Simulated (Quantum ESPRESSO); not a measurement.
**CaRhO3: parallel and opposed starts**

Wanted: the moments of CaRhO3 and the energy of each order that was tried.

Calculated with Quantum ESPRESSO 7.5; PBEsol; plane waves with GBRV 1.5 PBEsol potentials, no spin-orbit coupling.

**1. The structure**

It takes space group Cmcm (No. 63, orthorhombic). Conventional cell: a = 3.113 Å, b = 9.802 Å, c = 7.298 Å, α = 90.00°, β = 90.00°, γ = 90.00°. Nearest to Ca lie 8 O at 2.31 to 2.51 Å. Nearest to Rh lie 6 O at 1.97 to 2.03 Å. Nearest to O lie 2 Rh at 1.97 Å and 2 Ca at 2.31 Å. O has 2 Rh at 2.03 Å and 3 Ca at 2.44 to 2.51 Å nearest. Farther neighbours and most contacts between anions are not listed.

The cell comes from Materials Project 2023-11-01, a database of computed structures, and need not be the stable phase.

**2. Run 1 (ferro ++)**

The signs are those of the starting moments on the seeded atoms, the atoms that are given a moment.

Input file pw.in:

```
&CONTROL
  calculation = 'scf'
  prefix = 'pwscf'
  outdir = './tmp'
  pseudo_dir = './pseudo'
  disk_io = 'nowf'
/
&SYSTEM
  ibrav = 0
  nat = 10
  ntyp = 3
  ecutwfc = 40
  ecutrho = 280
  nbnd = 58
  occupations = 'smearing'
  smearing = 'fd'
  degauss = 0.00367493
  nspin = 2
  starting_magnetization(1) = 0
  starting_magnetization(2) = 0.0667
  starting_magnetization(3) = 0
/
&ELECTRONS
  conv_thr = 2d-08
  electron_maxstep = 150
  mixing_beta = 0.3
/
ATOMIC_SPECIES
Ca     40.0780 ca_pbesol_v1.uspp.F.UPF
Rh    102.9055 rh_pbesol_v1.4.uspp.F.UPF
O      15.9990 o_pbesol_v1.2.uspp.F.UPF
CELL_PARAMETERS angstrom
   1.5565709103   -4.9009609359    0.0000000000
   1.5565709103    4.9009609359    0.0000000000
   0.0000000000    0.0000000000    7.2975860801
ATOMIC_POSITIONS crystal
Ca      0.7498370300    0.2501629700    0.2500000000
Ca      0.2501629700    0.7498370300    0.7500000000
Rh      0.0000000000    0.0000000000    0.5000000000
Rh      0.0000000000    0.0000000000    0.0000000000
O       0.0755089500    0.9244910500    0.2500000000
O       0.9244910500    0.0755089500    0.7500000000
O       0.3734113300    0.6265886700    0.4478044100
O       0.6265886700    0.3734113300    0.5521955900
O       0.3734113300    0.6265886700    0.0521955900
O       0.6265886700    0.3734113300    0.9478044100
K_POINTS automatic
6 6 6 0 0 0
```

Run with:

```console
$ OMP_NUM_THREADS=1 mpirun -n 4 pw.x -nk 4 -in pw.in > pw.out
```

What it wrote:

```text
Program PWSCF v.7.5 starts

     Message from routine setup:
     using ibrav=0 with symmetry is DISCOURAGED, use correct ibrav instead

     K-points division:     npool     =       4
     Subspace diagonalization in iterative solution of the eigenvalue problem:

     G-vector sticks info
     --------------------
     sticks:   dense  smooth     PW     G-vecs:    dense   smooth      PW
     Sum        1211     691    235                59387    25645    5151

     Using Slab Decomposition

     bravais-lattice index     =            0
     lattice parameter (alat)  =       9.7174  a.u.
     unit-cell volume          =     751.3737 (a.u.)^3
     number of atoms/cell      =           10
     number of atomic types    =            3
     number of electrons       =        86.00
     number of Kohn-Sham states=           58
     kinetic-energy cutoff     =      40.0000  Ry
     charge density cutoff     =     280.0000  Ry
     scf convergence threshold =      2.0E-08
     mixing beta               =       0.3000
     number of iterations used =            8  plain     mixing
     Exchange-correlation= SLA  PW   PSX  PSC
                           (   1   4  10   8   0   0   0)

     celldm(1)=   9.717370  celldm(2)=   0.000000  celldm(3)=   0.000000
     celldm(4)=   0.000000  celldm(5)=   0.000000  celldm(6)=   0.000000

     crystal axes: (cart. coord. in units of alat)
               a(1) = (   0.302705  -0.953084   0.000000 )
               a(2) = (   0.302705   0.953084   0.000000 )
               a(3) = (   0.000000   0.000000   1.419153 )

     reciprocal axes: (cart. coord. in units 2 pi/alat)
               b(1) = (  1.651775 -0.524612  0.000000 )
               b(2) = (  1.651775  0.524612 -0.000000 )
               b(3) = ( -0.000000  0.000000  0.704645 )

     PseudoPot. # 1 for Ca read from file:
     ca_pbesol_v1.uspp.F.UPF
     Pseudo is Ultrasoft + core correction, Zval = 10.0
     Generated by new atomic code, or converted to UPF format
     Using radial grid of  845 points,  6 beta functions with:
                l(1) =   0
                l(2) =   0
                l(3) =   1
                l(4) =   1
                l(5) =   2
                l(6) =   2
     Q(r) pseudized with  8 coefficients,  rinner =    1.500   1.500   1.500
                                                       1.500   1.500

     PseudoPot. # 2 for Rh read from file:
     rh_pbesol_v1.4.uspp.F.UPF
     Pseudo is Ultrasoft + core correction, Zval = 15.0
     Generated by new atomic code, or converted to UPF format
     Using radial grid of  969 points,  7 beta functions with:
                l(1) =   0
                l(2) =   0
                l(3) =   1
                l(4) =   1
                l(5) =   2
                l(6) =   2
                l(7) =   2
     Q(r) pseudized with  8 coefficients,  rinner =    1.200   1.200   1.200
                                                       1.200   1.200

     PseudoPot. # 3 for O  read from file:
     o_pbesol_v1.2.uspp.F.UPF
     Pseudo is Ultrasoft + core correction, Zval =  6.0
     Generated by new atomic code, or converted to UPF format
     Using radial grid of  737 points,  5 beta functions with:
                l(1) =   0
                l(2) =   0
                l(3) =   1
                l(4) =   1
                l(5) =   2
     Q(r) pseudized with  8 coefficients,  rinner =    0.900   0.900   0.900
                                                       0.900   0.900

     atomic species   valence    mass     pseudopotential
     Ca               10.00    40.07800     Ca( 1.00)
     Rh               15.00   102.90550     Rh( 1.00)
     O                 6.00    15.99900     O ( 1.00)

     Starting magnetic structure
     atomic species   magnetization
     Ca              0.000
     Rh              0.067
     O               0.000

      8 Sym. Ops., with inversion, found ( 4 have fractional translation)

   Cartesian axes

     site n.     atom                  positions (alat units)
         1        Ca     tau(   1) = (   0.3027046  -0.4762316   0.3547884  )
         2        Ca     tau(   2) = (   0.3027046   0.4762316   1.0643651  )
         3        Rh     tau(   3) = (   0.0000000   0.0000000   0.7095767  )
         4        Rh     tau(   4) = (   0.0000000   0.0000000   0.0000000  )
         5        O      tau(   5) = (   0.3027046   0.8091516   0.3547884  )
         6        O      tau(   6) = (   0.3027046  -0.8091516   1.0643651  )
         7        O      tau(   7) = (   0.3027046   0.2412994   0.6355032  )
         8        O      tau(   8) = (   0.3027046  -0.2412994   0.7836503  )
         9        O      tau(   9) = (   0.3027046   0.2412994   0.0740736  )
        10        O      tau(  10) = (   0.3027046  -0.2412994   1.3450799  )

     number of k points=    52  Fermi-Dirac smearing, width (Ry)=  0.0037
                       cart. coord. in units 2pi/alat
        k(    1) = (   0.0000000   0.0000000   0.0000000), wk =   0.0046296
        k(    2) = (   0.0000000   0.0000000   0.1174409), wk =   0.0092593
        k(    3) = (   0.0000000   0.0000000   0.2348818), wk =   0.0092593
        k(    4) = (   0.0000000   0.0000000  -0.3523227), wk =   0.0046296
        k(    5) = (   0.2752959   0.0874354   0.0000000), wk =   0.0185185
        [... 47 further k-points ...]

     Dense  grid:    59387 G-vectors     FFT dimensions: (  54,  54,  80)

     Smooth grid:    25645 G-vectors     FFT dimensions: (  40,  40,  60)

     Check: negative core charge=   -0.000002
     Generating pointlists ...
     new r_m :   0.1854 (alat units)  1.8018 (a.u.) for type    1
     new r_m :   0.1579 (alat units)  1.5347 (a.u.) for type    2
     new r_m :   0.1579 (alat units)  1.5347 (a.u.) for type    3

     Initial potential from superposition of free atoms

     starting charge      84.9895, renormalised to      86.0000

     negative rho (up, down):  5.855E-02 5.116E-02
     Starting wfcs are   68 randomized atomic wfcs

     Self-consistent Calculation

     iteration #  1     ecut=    40.00 Ry     beta= 0.30
     Davidson diagonalization with overlap
     ethr =  1.00E-02,  avg # of iterations =  2.0

     negative rho (up, down):  5.930E-02 5.585E-02

     total energy              =    -684.65210677 Ry
     estimated scf accuracy    <       4.45495032 Ry

     total magnetization       =     1.69 Bohr mag/cell
     absolute magnetization    =     1.74 Bohr mag/cell

     iteration #  2     ecut=    40.00 Ry     beta= 0.30
     Davidson diagonalization with overlap
     ethr =  5.18E-03,  avg # of iterations =  2.0

     negative rho (up, down):  5.879E-02 5.645E-02

     total energy              =    -685.56925609 Ry
     estimated scf accuracy    <       1.33786225 Ry

     total magnetization       =     1.11 Bohr mag/cell
     absolute magnetization    =     1.16 Bohr mag/cell

     iteration #  3     ecut=    40.00 Ry     beta= 0.30
     Davidson diagonalization with overlap
     ethr =  1.56E-03,  avg # of iterations =  2.0

     negative rho (up, down):  5.882E-02 5.770E-02

     total energy              =    -685.79057264 Ry
     estimated scf accuracy    <       0.11253173 Ry

     total magnetization       =     1.18 Bohr mag/cell
     absolute magnetization    =     1.24 Bohr mag/cell

     [... further iterations left out ...]

     iteration # 12     ecut=    40.00 Ry     beta= 0.30
     Davidson diagonalization with overlap
     ethr =  3.72E-09,  avg # of iterations =  1.6

     negative rho (up, down):  5.804E-02 6.260E-02

     total energy              =    -685.79829835 Ry
     estimated scf accuracy    <       0.00000038 Ry

     total magnetization       =     1.85 Bohr mag/cell
     absolute magnetization    =     1.89 Bohr mag/cell

     iteration # 13     ecut=    40.00 Ry     beta= 0.30
     Davidson diagonalization with overlap
     ethr =  4.41E-10,  avg # of iterations =  2.8

     negative rho (up, down):  5.805E-02 6.259E-02

     total energy              =    -685.79829896 Ry
     estimated scf accuracy    <       0.00000008 Ry

     total magnetization       =     1.85 Bohr mag/cell
     absolute magnetization    =     1.90 Bohr mag/cell

     iteration # 14     ecut=    40.00 Ry     beta= 0.30
     Davidson diagonalization with overlap
     ethr =  8.79E-11,  avg # of iterations =  2.5

     negative rho (up, down):  5.804E-02 6.260E-02

     total energy              =    -685.79829914 Ry
     estimated scf accuracy    <       0.00000004 Ry

     total magnetization       =     1.85 Bohr mag/cell
     absolute magnetization    =     1.89 Bohr mag/cell

     iteration # 15     ecut=    40.00 Ry     beta= 0.30
     Davidson diagonalization with overlap
     ethr =  4.56E-11,  avg # of iterations =  2.5

     negative rho (up, down):  5.804E-02 6.260E-02

     Magnetic moment per site  (integrated on atomic sphere of radius R)
     atom   1 (R=0.185)  charge=  7.5685  magn=  0.0043
     atom   2 (R=0.185)  charge=  7.5685  magn=  0.0043
     atom   3 (R=0.158)  charge= 10.4889  magn=  0.4328
     atom   4 (R=0.158)  charge= 10.4889  magn=  0.4328
     atom   5 (R=0.158)  charge=  5.4022  magn=  0.1450
     atom   6 (R=0.158)  charge=  5.4022  magn=  0.1450
     atom   7 (R=0.158)  charge=  5.3566  magn=  0.0986
     atom   8 (R=0.158)  charge=  5.3566  magn=  0.0986
     atom   9 (R=0.158)  charge=  5.3566  magn=  0.0986
     atom  10 (R=0.158)  charge=  5.3566  magn=  0.0986

     End of self-consistent calculation

     Number of k-points >= 100: set verbosity='high' to print the bands.

     the Fermi energy is    11.3407 ev

!    total energy              =    -685.79829923 Ry
     estimated scf accuracy    <          2.4E-09 Ry
     smearing contrib. (-TS)   =      -0.00295462 Ry
     internal energy E=F+TS    =    -685.79534461 Ry

     The total energy is F=E-TS. E is the sum of the following terms:
     one-electron contribution =    -182.52980353 Ry
     hartree contribution      =     145.45264031 Ry
     xc contribution           =    -126.26471993 Ry
     ewald contribution        =    -522.45346145 Ry

     total magnetization       =     1.85 Bohr mag/cell
     absolute magnetization    =     1.89 Bohr mag/cell

     convergence has been achieved in  15 iterations

=------------------------------------------------------------------------------=
   JOB DONE.
=------------------------------------------------------------------------------=
```

It took 2.2 min on 4 MPI ranks of Intel Xeon Platinum 8488C (Sapphire Rapids), shared host; peak memory 1.1 GiB; 8.8 min of CPU time.

Spin moment in the atom's sphere by atom:

```csv
atom,spin moment in the atom's sphere (μB)
Ca1,0.004
Ca2,0.004
Rh3,0.433
Rh4,0.433
O5,0.145
O6,0.145
O7,0.099
O8,0.099
O9,0.099
O10,0.099
```

This step gave:

| Item | Value |
| --- | --- |
| smearing term TS | 0.04020 eV |
| magnetization | 1.851 μB |
| absolute magnetization | 1.894 μB |
| final state | ferromagnetic |

Spin density in the bc plane of the conventional cell at fractional x = 0.500, with atoms of Ca and Rh and O within 0.2 Å of it.

Ten even steps from '0' (0.00 e/Å³) to '9' (0.29 e/Å³), each cell a mean:
```
0006710000016552000000012100
0029300000001043000000000000
0013100000000000000000000000
0000000000000000000000000000
0000000000045100000000000000
0000000000012000000000000000
0001000000000000000000000000
0026300000000011000000000000
0018300000003253000000001000
0006810000015633100000025100
0002210000000538300000039200
0000000000001411100000008600
0000000000000000000000003200
0000000000000000000000000000
0000000000000002620000000000
0000000000000001210000000000
0000000000000000000000001100
0000000000000200000000015400
0000100000001624200000017400
0004410000002347200000049200
```
Columns run along b (9.8 Å), rows up along c (7.3 Å), edges of the conventional cell, whose origin can differ from the input's. Atoms in or near the plane, at fractional coordinates: Ca at (0.75, 0.75), Ca at (0.25, 0.25), Rh at (0.50, 0.00), Rh at (0.50, 0.50), O at (0.42, 0.75), O at (0.58, 0.25), O at (0.13, 0.95), O at (0.87, 0.05), O at (0.13, 0.55), O at (0.87, 0.45).

Valence density in the bc plane of the conventional cell at fractional x = 0.500, with atoms of Ca and Rh and O within 0.2 Å of it. It is the smooth field of the valence electrons, not physical close to the nuclei.

Ten even steps from '0' (0.0 e/Å³) to '9' (7.8 e/Å³), each cell a mean:
```
0148720000005868200000011100
0037620000001353000000000000
0012200000001100000011000000
0000000000134200000145300000
0000000000278300000353510000
0000000000266300000255410000
0000000000012100000123100000
0024310000001121000000000000
0148720000002685100000000000
0037620000016709200000024210
0011100000005968200000158620
0000000000001442000000147510
0000001100000011100000012100
0000014530000013420000000000
0000035351000016851000000000
0000025541000015641000000000
0000012310000001210000001000
0000000000000111000000024310
0000000000003875100000158620
0013310000016709200000037510
```
Columns run along b (9.8 Å), rows up along c (7.3 Å), edges of the conventional cell, whose origin can differ from the input's. Atoms in or near the plane, at fractional coordinates: Ca at (0.75, 0.75), Ca at (0.25, 0.25), Rh at (0.50, 0.00), Rh at (0.50, 0.50), O at (0.42, 0.75), O at (0.58, 0.25), O at (0.13, 0.95), O at (0.87, 0.05), O at (0.13, 0.55), O at (0.87, 0.45).

[end of part 1 of 2]

[Logs and program files are shortened in this print: banners, set-up blocks, solver, clock and traceback lines can be left out without a mark of their own.]

[Logs are printed without paths, hosts, clocks, repeated set-up lines and the standing remarks that a program may print on its own settings, such as how far it seeks lower states.]

[Hosts, paths, dates, database ids (printed as entryN), source tags and the programs' standing remarks are cut or masked in the printed files.]

[Where a cell is said to come from a database of computed structures, the database is the Materials Project.]
